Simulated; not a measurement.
# SnH5CN2Cl3 (CH(NH2)2SnCl3): the gap up the ladder of methods

Wanted: a ladder of band gaps for SnH5CN2Cl3 (CH(NH2)2SnCl3), from density functionals to G0W0.

Method: density functionals, hybrids and G0W0, plane waves, PAW.

Most raw output is cut from this account.

The structure was built from a prototype and need not be the compound's stable phase.

In doubt: masses and optical values from hybrid runs of this build are listed as unsure (step 6), which bears on the screening that GW takes from such a start.

### Step 1. The starting structure

The cell holds 12 atoms: 1 C, 5 H, 2 N, 1 Sn and 3 Cl. Cell: a = 5.779 Å, b = 5.903 Å, c = 5.779 Å, α = 91.1°, β = 79.3°, γ = 88.9°.

The structure was relaxed with PBE-D3(BJ). The runs that relaxed it are not among those shown. The default PAW set here is soft_2. Its files were made with PBE.

### Step 2. PBE on the 4×4×4 mesh

Levels along a band path and on the mesh show where this functional puts the band edges.

This step: DFT, PBE, plane waves, PAW.

Contents of input.yaml:

```yaml
crystal:
  lattice:
    - [5.7534106094, 0.0565224382, 0.5406424778]
    - [0.0565224382, 5.90242698, -0.0568665485]
    - [0.5406424778, -0.0568665485, 5.7531585966]
  atoms:
    - { symbol: C, position: [-0.0191334501, 0.9431655685, 0.0184933553] }
    - { symbol: H, position: [-0.0739214706, 0.7735878585, 0.0726635793] }
    - { symbol: "N", position: [0.8811961059, 0.0386980002, 0.8576262367] }
    - { symbol: "N", position: [0.1416099037, 0.0379622342, 0.1189826655] }
    - { symbol: H, position: [0.7609904345, 0.9535642949, -0.2176228289] }
    - { symbol: H, position: [0.2163219181, 0.9521680437, 0.2390893465] }
    - { symbol: H, position: [0.9293553354, 0.1943144251, 0.7901437977] }
    - { symbol: H, position: [0.2096843313, 0.1934640174, 1.071221361] }
    - { symbol: Sn, position: [0.4858416495, 0.492158811, 0.5139655596] }
    - { symbol: Cl, position: [0.4401893673, 0.5023865847, -0.0302046197] }
    - { symbol: Cl, position: [0.4967408958, -0.068976636, 0.5034459874] }
    - { symbol: Cl, position: [0.0299730751, 0.5030263699, 0.5592068357] }
kpoints:
  mp_grid: { grid: [4, 4, 4] }
  band_path:
    path:
      - [[0.0, 0.0, 0.0], [0.5, 0.0, 0.0], [0.5, 0.5, 0.0], [0.0, 0.0, 0.0], [0.5, 0.5, 0.5], [0.5, 0.0, 0.0]]
      - [[0.5, 0.5, 0.0], [0.5, 0.5, 0.5]]
    npoints: 10
hamiltonian:
  xc: pbe
scf:
  occupations: { method: fermi_dirac, width: 0.02 }
  n_extra_bands: 8
output:
  eigenvalues: true
  write_density: true
  write_potential: true
  elf: true
  volumetric_format: npy
```

The run is started by

```
$ dft run input.yaml --threads 3 --pin off --max-ram 92160MiB --backend cuda --events-out ev --progress --plain --runs-dir out --devices 1 --max-vram 13GiB  # rebuilt from the run's record
```

Run time: 9.9 s. Hardware: 1 × NVIDIA H100 80GB HBM3 (shared by 6 runs) with 3 threads of AMD EPYC 7R13 (Zen 3), shared host; peak memory 1 GiB.

Numbers from this step:

* filled bands: 27
* gap: 2.351 eV
* valence top at: R
* conduction bottom at: R
* least direct gap: 2.351 eV

Over mesh and path the gap is 2.351 eV, direct, at k = (0.500, 0.500, 0.500).

### Step 3. PBE+SOC on the 4×4×4 mesh

This run has two-component orbitals with spin-orbit coupling.

This step: DFT, PBE with spin-orbit coupling, plane waves, PAW.

Changes to input.yaml since step 2:

```diff
@@ -21,6 +21,4 @@
   band_path:
-    path:
-      - [[0.0, 0.0, 0.0], [0.5, 0.0, 0.0], [0.5, 0.5, 0.0], [0.0, 0.0, 0.0], [0.5, 0.5, 0.5], [0.5, 0.0, 0.0]]
-      - [[0.5, 0.5, 0.0], [0.5, 0.5, 0.5]]
-    npoints: 10
+    path: [[0.0, 0.0, 0.0], [0.5, 0.0, 0.0], [0.5, 0.5, 0.0], [0.5, 0.5, 0.5]]
+    npoints: 1
 hamiltonian:
@@ -28,9 +26,8 @@
 scf:
-  occupations: { method: fermi_dirac, width: 0.02 }
-  n_extra_bands: 8
+  occupations: { method: fixed }
+  n_extra_bands: 16
+magnetization:
+  noncollinear: true
+  spin_orbit: true
 output:
   eigenvalues: true
-  write_density: true
-  write_potential: true
-  elf: true
-  volumetric_format: npy
```

Wall time 9.4 s (1 × NVIDIA H100 80GB HBM3 (shared by 6 runs) with 3 threads); peak memory 1 GiB.

Numbers from this step:

```
gap                  : 2.240 eV
valence top at       : R
conduction bottom at : R
least direct gap     : 2.240 eV
```

Over mesh and listed points the gap is 2.240 eV, direct, at k = (0.500, 0.500, 0.500). PBE+SOC against PBE: 2.240 − 2.351 = −0.111 eV, with the same mesh, set of files (read in its fully relativistic form for the spin-orbit run) and cutoff, and both edges at the same k points. The spin-orbit run sees mesh and listed points alone, so its gap is an upper bound: the coupling can move an edge off these points, the more so as this crystal has no centre of inversion, and the change over the zone, its sign included where it is small, is not known.

### Step 4. HSE06 on the 4×4×4 mesh

HSE06 mixes in a quarter of exact exchange at short range.

This step: DFT, HSE06, plane waves, PAW.

Changes to input.yaml since step 3:

```diff
@@ -24,9 +24,6 @@
 hamiltonian:
-  xc: pbe
+  xc: hse06
 scf:
   occupations: { method: fixed }
-  n_extra_bands: 16
-magnetization:
-  noncollinear: true
-  spin_orbit: true
+  n_extra_bands: 8
 output:
```

Run time: 46 s. Hardware: 1 × NVIDIA H100 80GB HBM3 (shared by 6 runs) with 3 threads; peak memory 1.8 GiB; 66 s of CPU time.

This step gave:

| Item | Value |
| --- | --- |
| gap | 3.071 eV |
| valence top at | R |
| conduction bottom at | R |
| least direct gap | 3.071 eV |
| exact-exchange fraction | 0.25 |

Over mesh and listed points the gap is 3.071 eV, direct, at k = (0.500, 0.500, 0.500). HSE06 against PBE: 3.071 − 2.351 = +0.720 eV, with the same mesh, files and cutoff, and both edges at the same k points.

### Step 5. G0W0@PBE, 4×4×4 mesh, 807 empty bands, screening to 150 eV

G0W0 replaces the xc potential by a self-energy built once from the orbitals of the start. Levels are corrected in the window of bands that the input names, at points of the mesh.

This step: G0W0 on PBE, plane waves, PAW.

Changes to input.yaml since step 4:

```diff
@@ -20,11 +20,11 @@
   mp_grid: { grid: [4, 4, 4] }
-  band_path:
-    path: [[0.0, 0.0, 0.0], [0.5, 0.0, 0.0], [0.5, 0.5, 0.0], [0.5, 0.5, 0.5]]
-    npoints: 1
 hamiltonian:
-  xc: hse06
+  xc: pbe
 scf:
   occupations: { method: fixed }
-  n_extra_bands: 8
-output:
-  eigenvalues: true
+gw:
+  n_empty_bands: 807
+  ecut_chi: 150.0
+  qp_bands: [v4, c4]
+  qp_kpoints: band_edges
+  screening: { model: contour_deformation }
```

The job ended after 5.7 min (1 × NVIDIA H100 80GB HBM3 (shared by 6 runs) with 3 threads; peak memory 6.8 GiB).

This step gave:

| Quantity | Value |
| --- | --- |
| bands summed | 834 |
| RPA ε∞ on this mesh (eigenvalues) | 3.062, 3.550, 3.820 |
| plane waves in the screening matrix | 803 |
| G0W0 gap over the corrected points | 3.861 eV |
| k of the valence top | -0.5, -0.5, -0.5 |
| k of the conduction bottom | -0.5, -0.5, -0.5 |
| starting gap on the mesh | 2.351 eV |
| Z at the valence top | 0.7777 |
| Z at the conduction bottom | 0.8009 |
| least direct G0W0 gap over the corrected points | 3.861 eV |

Over 33 of 36 irreducible mesh points the G0W0 gap is 3.861 eV, direct, at k = (-0.500, -0.500, -0.500). The PBE gap of this run on the mesh is 2.351 eV. The two states that bound the G0W0 gap lie that far apart at the start, so the correction of the gap is 3.861 − 2.351 = +1.510 eV.

### Step 6. G0W0@HSE06, 4×4×4 mesh, 375 empty bands, screening to 90 eV

This step: G0W0 on HSE06, plane waves, PAW.

Changes to input.yaml since step 5:

```diff
@@ -21,3 +21,3 @@
 hamiltonian:
-  xc: pbe
+  xc: hse06
 scf:
@@ -25,4 +25,4 @@
 gw:
-  n_empty_bands: 807
-  ecut_chi: 150.0
+  n_empty_bands: 375
+  ecut_chi: 90
   qp_bands: [v4, c4]
```

It took 4.1 min on 1 × NVIDIA H100 80GB HBM3 (shared by 6 runs) with 3 threads; peak memory 3.5 GiB.

This step gave:

- bands summed: 402
- RPA ε∞ on this mesh (eigenvalues): 2.644, 2.980, 3.196
- plane waves in the screening matrix: 391
- G0W0 gap over the corrected points: 4.182 eV
- k of the valence top: -0.5, -0.5, -0.5
- k of the conduction bottom: -0.5, -0.5, -0.5
- starting gap on the mesh: 3.071 eV
- Z at the valence top: 0.8119
- Z at the conduction bottom: 0.8302
- least direct G0W0 gap over the corrected points: 4.182 eV

Over 24 of 36 irreducible mesh points the G0W0 gap is 4.182 eV, direct, at k = (-0.500, -0.500, -0.500). The HSE06 gap of this run on the mesh is 3.071 eV. The two states that bound the G0W0 gap lie that far apart at the start, so the correction of the gap is 4.182 − 3.071 = +1.111 eV. G0W0@HSE06 against G0W0@PBE with 834 bands: 4.182 − 3.861 = +0.321 eV. The runs also differ in empty bands (807 and 375) and screening cutoff (eV) (150.0 and 90), so how much of this comes from the start alone is not known.

### Step 7. The ladder

Each gap is the least one over the points named; times are wall times on shared hosts, not benchmarks. A G0W0 time includes the run's own self-consistent start. Runs with listed points see these and the mesh alone, so an edge that moves elsewhere is missed. Rows marked * are further runs, not shown as steps, whose inputs differ from the G0W0 step on the same start in the columns given; solver thresholds can differ too. Symmetry makes (0.500, 0.500, 0.500) and (-0.500, -0.500, -0.500) one point.

| level | mesh | files, cutoff | bands summed, screening | points | gap (eV) | valence top | conduction bottom | least direct gap (eV) | time |
| --- | --- | --- | --- | --- | --- | --- | --- | --- | --- |
| PBE | 4×4×4 | soft_2 PAW, 420 eV | - | mesh and path | 2.351 | (0.500, 0.500, 0.500) | (0.500, 0.500, 0.500) | 2.351 | 9.9 s |
| PBE+SOC | 4×4×4 | soft_2 PAW, 420 eV | - | mesh and listed points | 2.240 | (0.500, 0.500, 0.500) | (0.500, 0.500, 0.500) | 2.240 | 9.4 s |
| HSE06 | 4×4×4 | soft_2 PAW, 420 eV | - | mesh and listed points | 3.071 | (0.500, 0.500, 0.500) | (0.500, 0.500, 0.500) | 3.071 | 46 s |
| G0W0@PBE* | 4×4×4 | soft_2 PAW, 420 eV | 231, 60 eV | all 36 irreducible mesh points | 3.683 | (-0.500, -0.500, -0.500) | (-0.500, -0.500, -0.500) | 3.683 | 76 s |
| G0W0@PBE | 4×4×4 | soft_2 PAW, 420 eV | 834, 150 eV | 33 of 36 irreducible mesh points | 3.861 | (-0.500, -0.500, -0.500) | (-0.500, -0.500, -0.500) | 3.861 | 5.7 min |
| G0W0@HSE06 | 4×4×4 | soft_2 PAW, 420 eV | 402, 90 eV | 24 of 36 irreducible mesh points | 4.182 | (-0.500, -0.500, -0.500) | (-0.500, -0.500, -0.500) | 4.182 | 4.1 min |

### Step 8. Outcome

| Property | Result |
| --- | --- |
| PBE, over mesh and path | 2.351 eV |
| PBE+SOC, over mesh and listed points | 2.240 eV |
| HSE06, over mesh and listed points | 3.071 eV |
| G0W0@PBE (834 bands, 4×4×4), over 33 of 36 irreducible mesh points | 3.861 eV |
| G0W0@HSE06, over 24 of 36 irreducible mesh points | 4.182 eV |
| known limits | finite bands, screening cutoff and k mesh; no spin-orbit coupling in G0W0 |

What this shows: The rows run from 2.240 eV (PBE+SOC) to 4.182 eV (G0W0@HSE06). They differ in bands and screening cutoff of G0W0 and the points over which the gap was sought as well as in level, so only pairs that share these are like for like. PBE+SOC against PBE: 2.240 − 2.351 = −0.111 eV, with the same mesh, set of files (read in its fully relativistic form for the spin-orbit run) and cutoff, and both edges at the same k points. The spin-orbit run sees mesh and listed points alone, so its gap is an upper bound: the coupling can move an edge off these points, the more so as this crystal has no centre of inversion, and the change over the zone, its sign included where it is small, is not known. HSE06 against PBE: 3.071 − 2.351 = +0.720 eV, with the same mesh, files and cutoff, and both edges at the same k points. G0W0@PBE (834 bands, 4×4×4) moves the gap of its own start on the mesh by 3.861 − 2.351 = +1.510 eV, between the same two levels. Both edges that PBE shows over mesh and path lie at k points where levels were corrected. Levels at other points were not corrected, so a lower G0W0 gap elsewhere in the zone is not ruled out. G0W0@HSE06 moves the gap of its own start on the mesh by 4.182 − 3.071 = +1.111 eV, between the same two levels. Both edges that HSE06 shows over mesh and listed points lie at k points where levels were corrected. Levels at other points were not corrected, so a lower G0W0 gap elsewhere in the zone is not ruled out. What spin-orbit coupling does to the G0W0 levels was not computed, so no sum with the G0W0 gap is formed. For G0W0@PBE: from 231 bands and 60 eV to 834 bands and 150 eV the gap moves by 3.861 − 3.683 = +0.178 eV; bands and screening cutoff rise together, so their parts are not told apart. Two runs can't test a law of convergence, so the limit is not known. The other G0W0 rows are shown at one basis each (402 bands), so their distance from the limit is not known here. The G0W0 runs are scalar-relativistic. No pair of G0W0 runs that differ in the mesh alone is shown (4×4×4 is a supercell whose nearest images lie 23 Å apart), so the error from the mesh is not known here. G0W0 is shown with one set of atomic data (soft_2 PAW), so the error from the files is not known here.

[Paths, hosts, dates, memory and timing lines, banners, echoed tables and standing remarks are left out of the program output.]

[Logs are printed without paths, hosts, clocks, repeated set-up lines and the standing remarks that a program may print on its own settings, such as how far it seeks lower states.]

[Runs of the session that timed out or met a known fault of the program may be left out.]

[Cells called generated may have been cut or substituted from an entry of the Crystallography Open Database or the Materials Project.]

[Hosts, paths, dates, database ids (printed as entryN), source tags and the programs' standing remarks are cut or masked in the printed files.]

[Where an RPA ε∞ is given, it is that of the G0W0 mesh and is not shown converged in it. Names of k-points follow the symmetry that the program found, which can be lower than the space group named. Band edges on a path are those of the sampled points; other points can move an edge, and change direct to indirect where valleys lie close.]

[Hybrid gaps are those of their k-mesh and are not shown converged in it.]
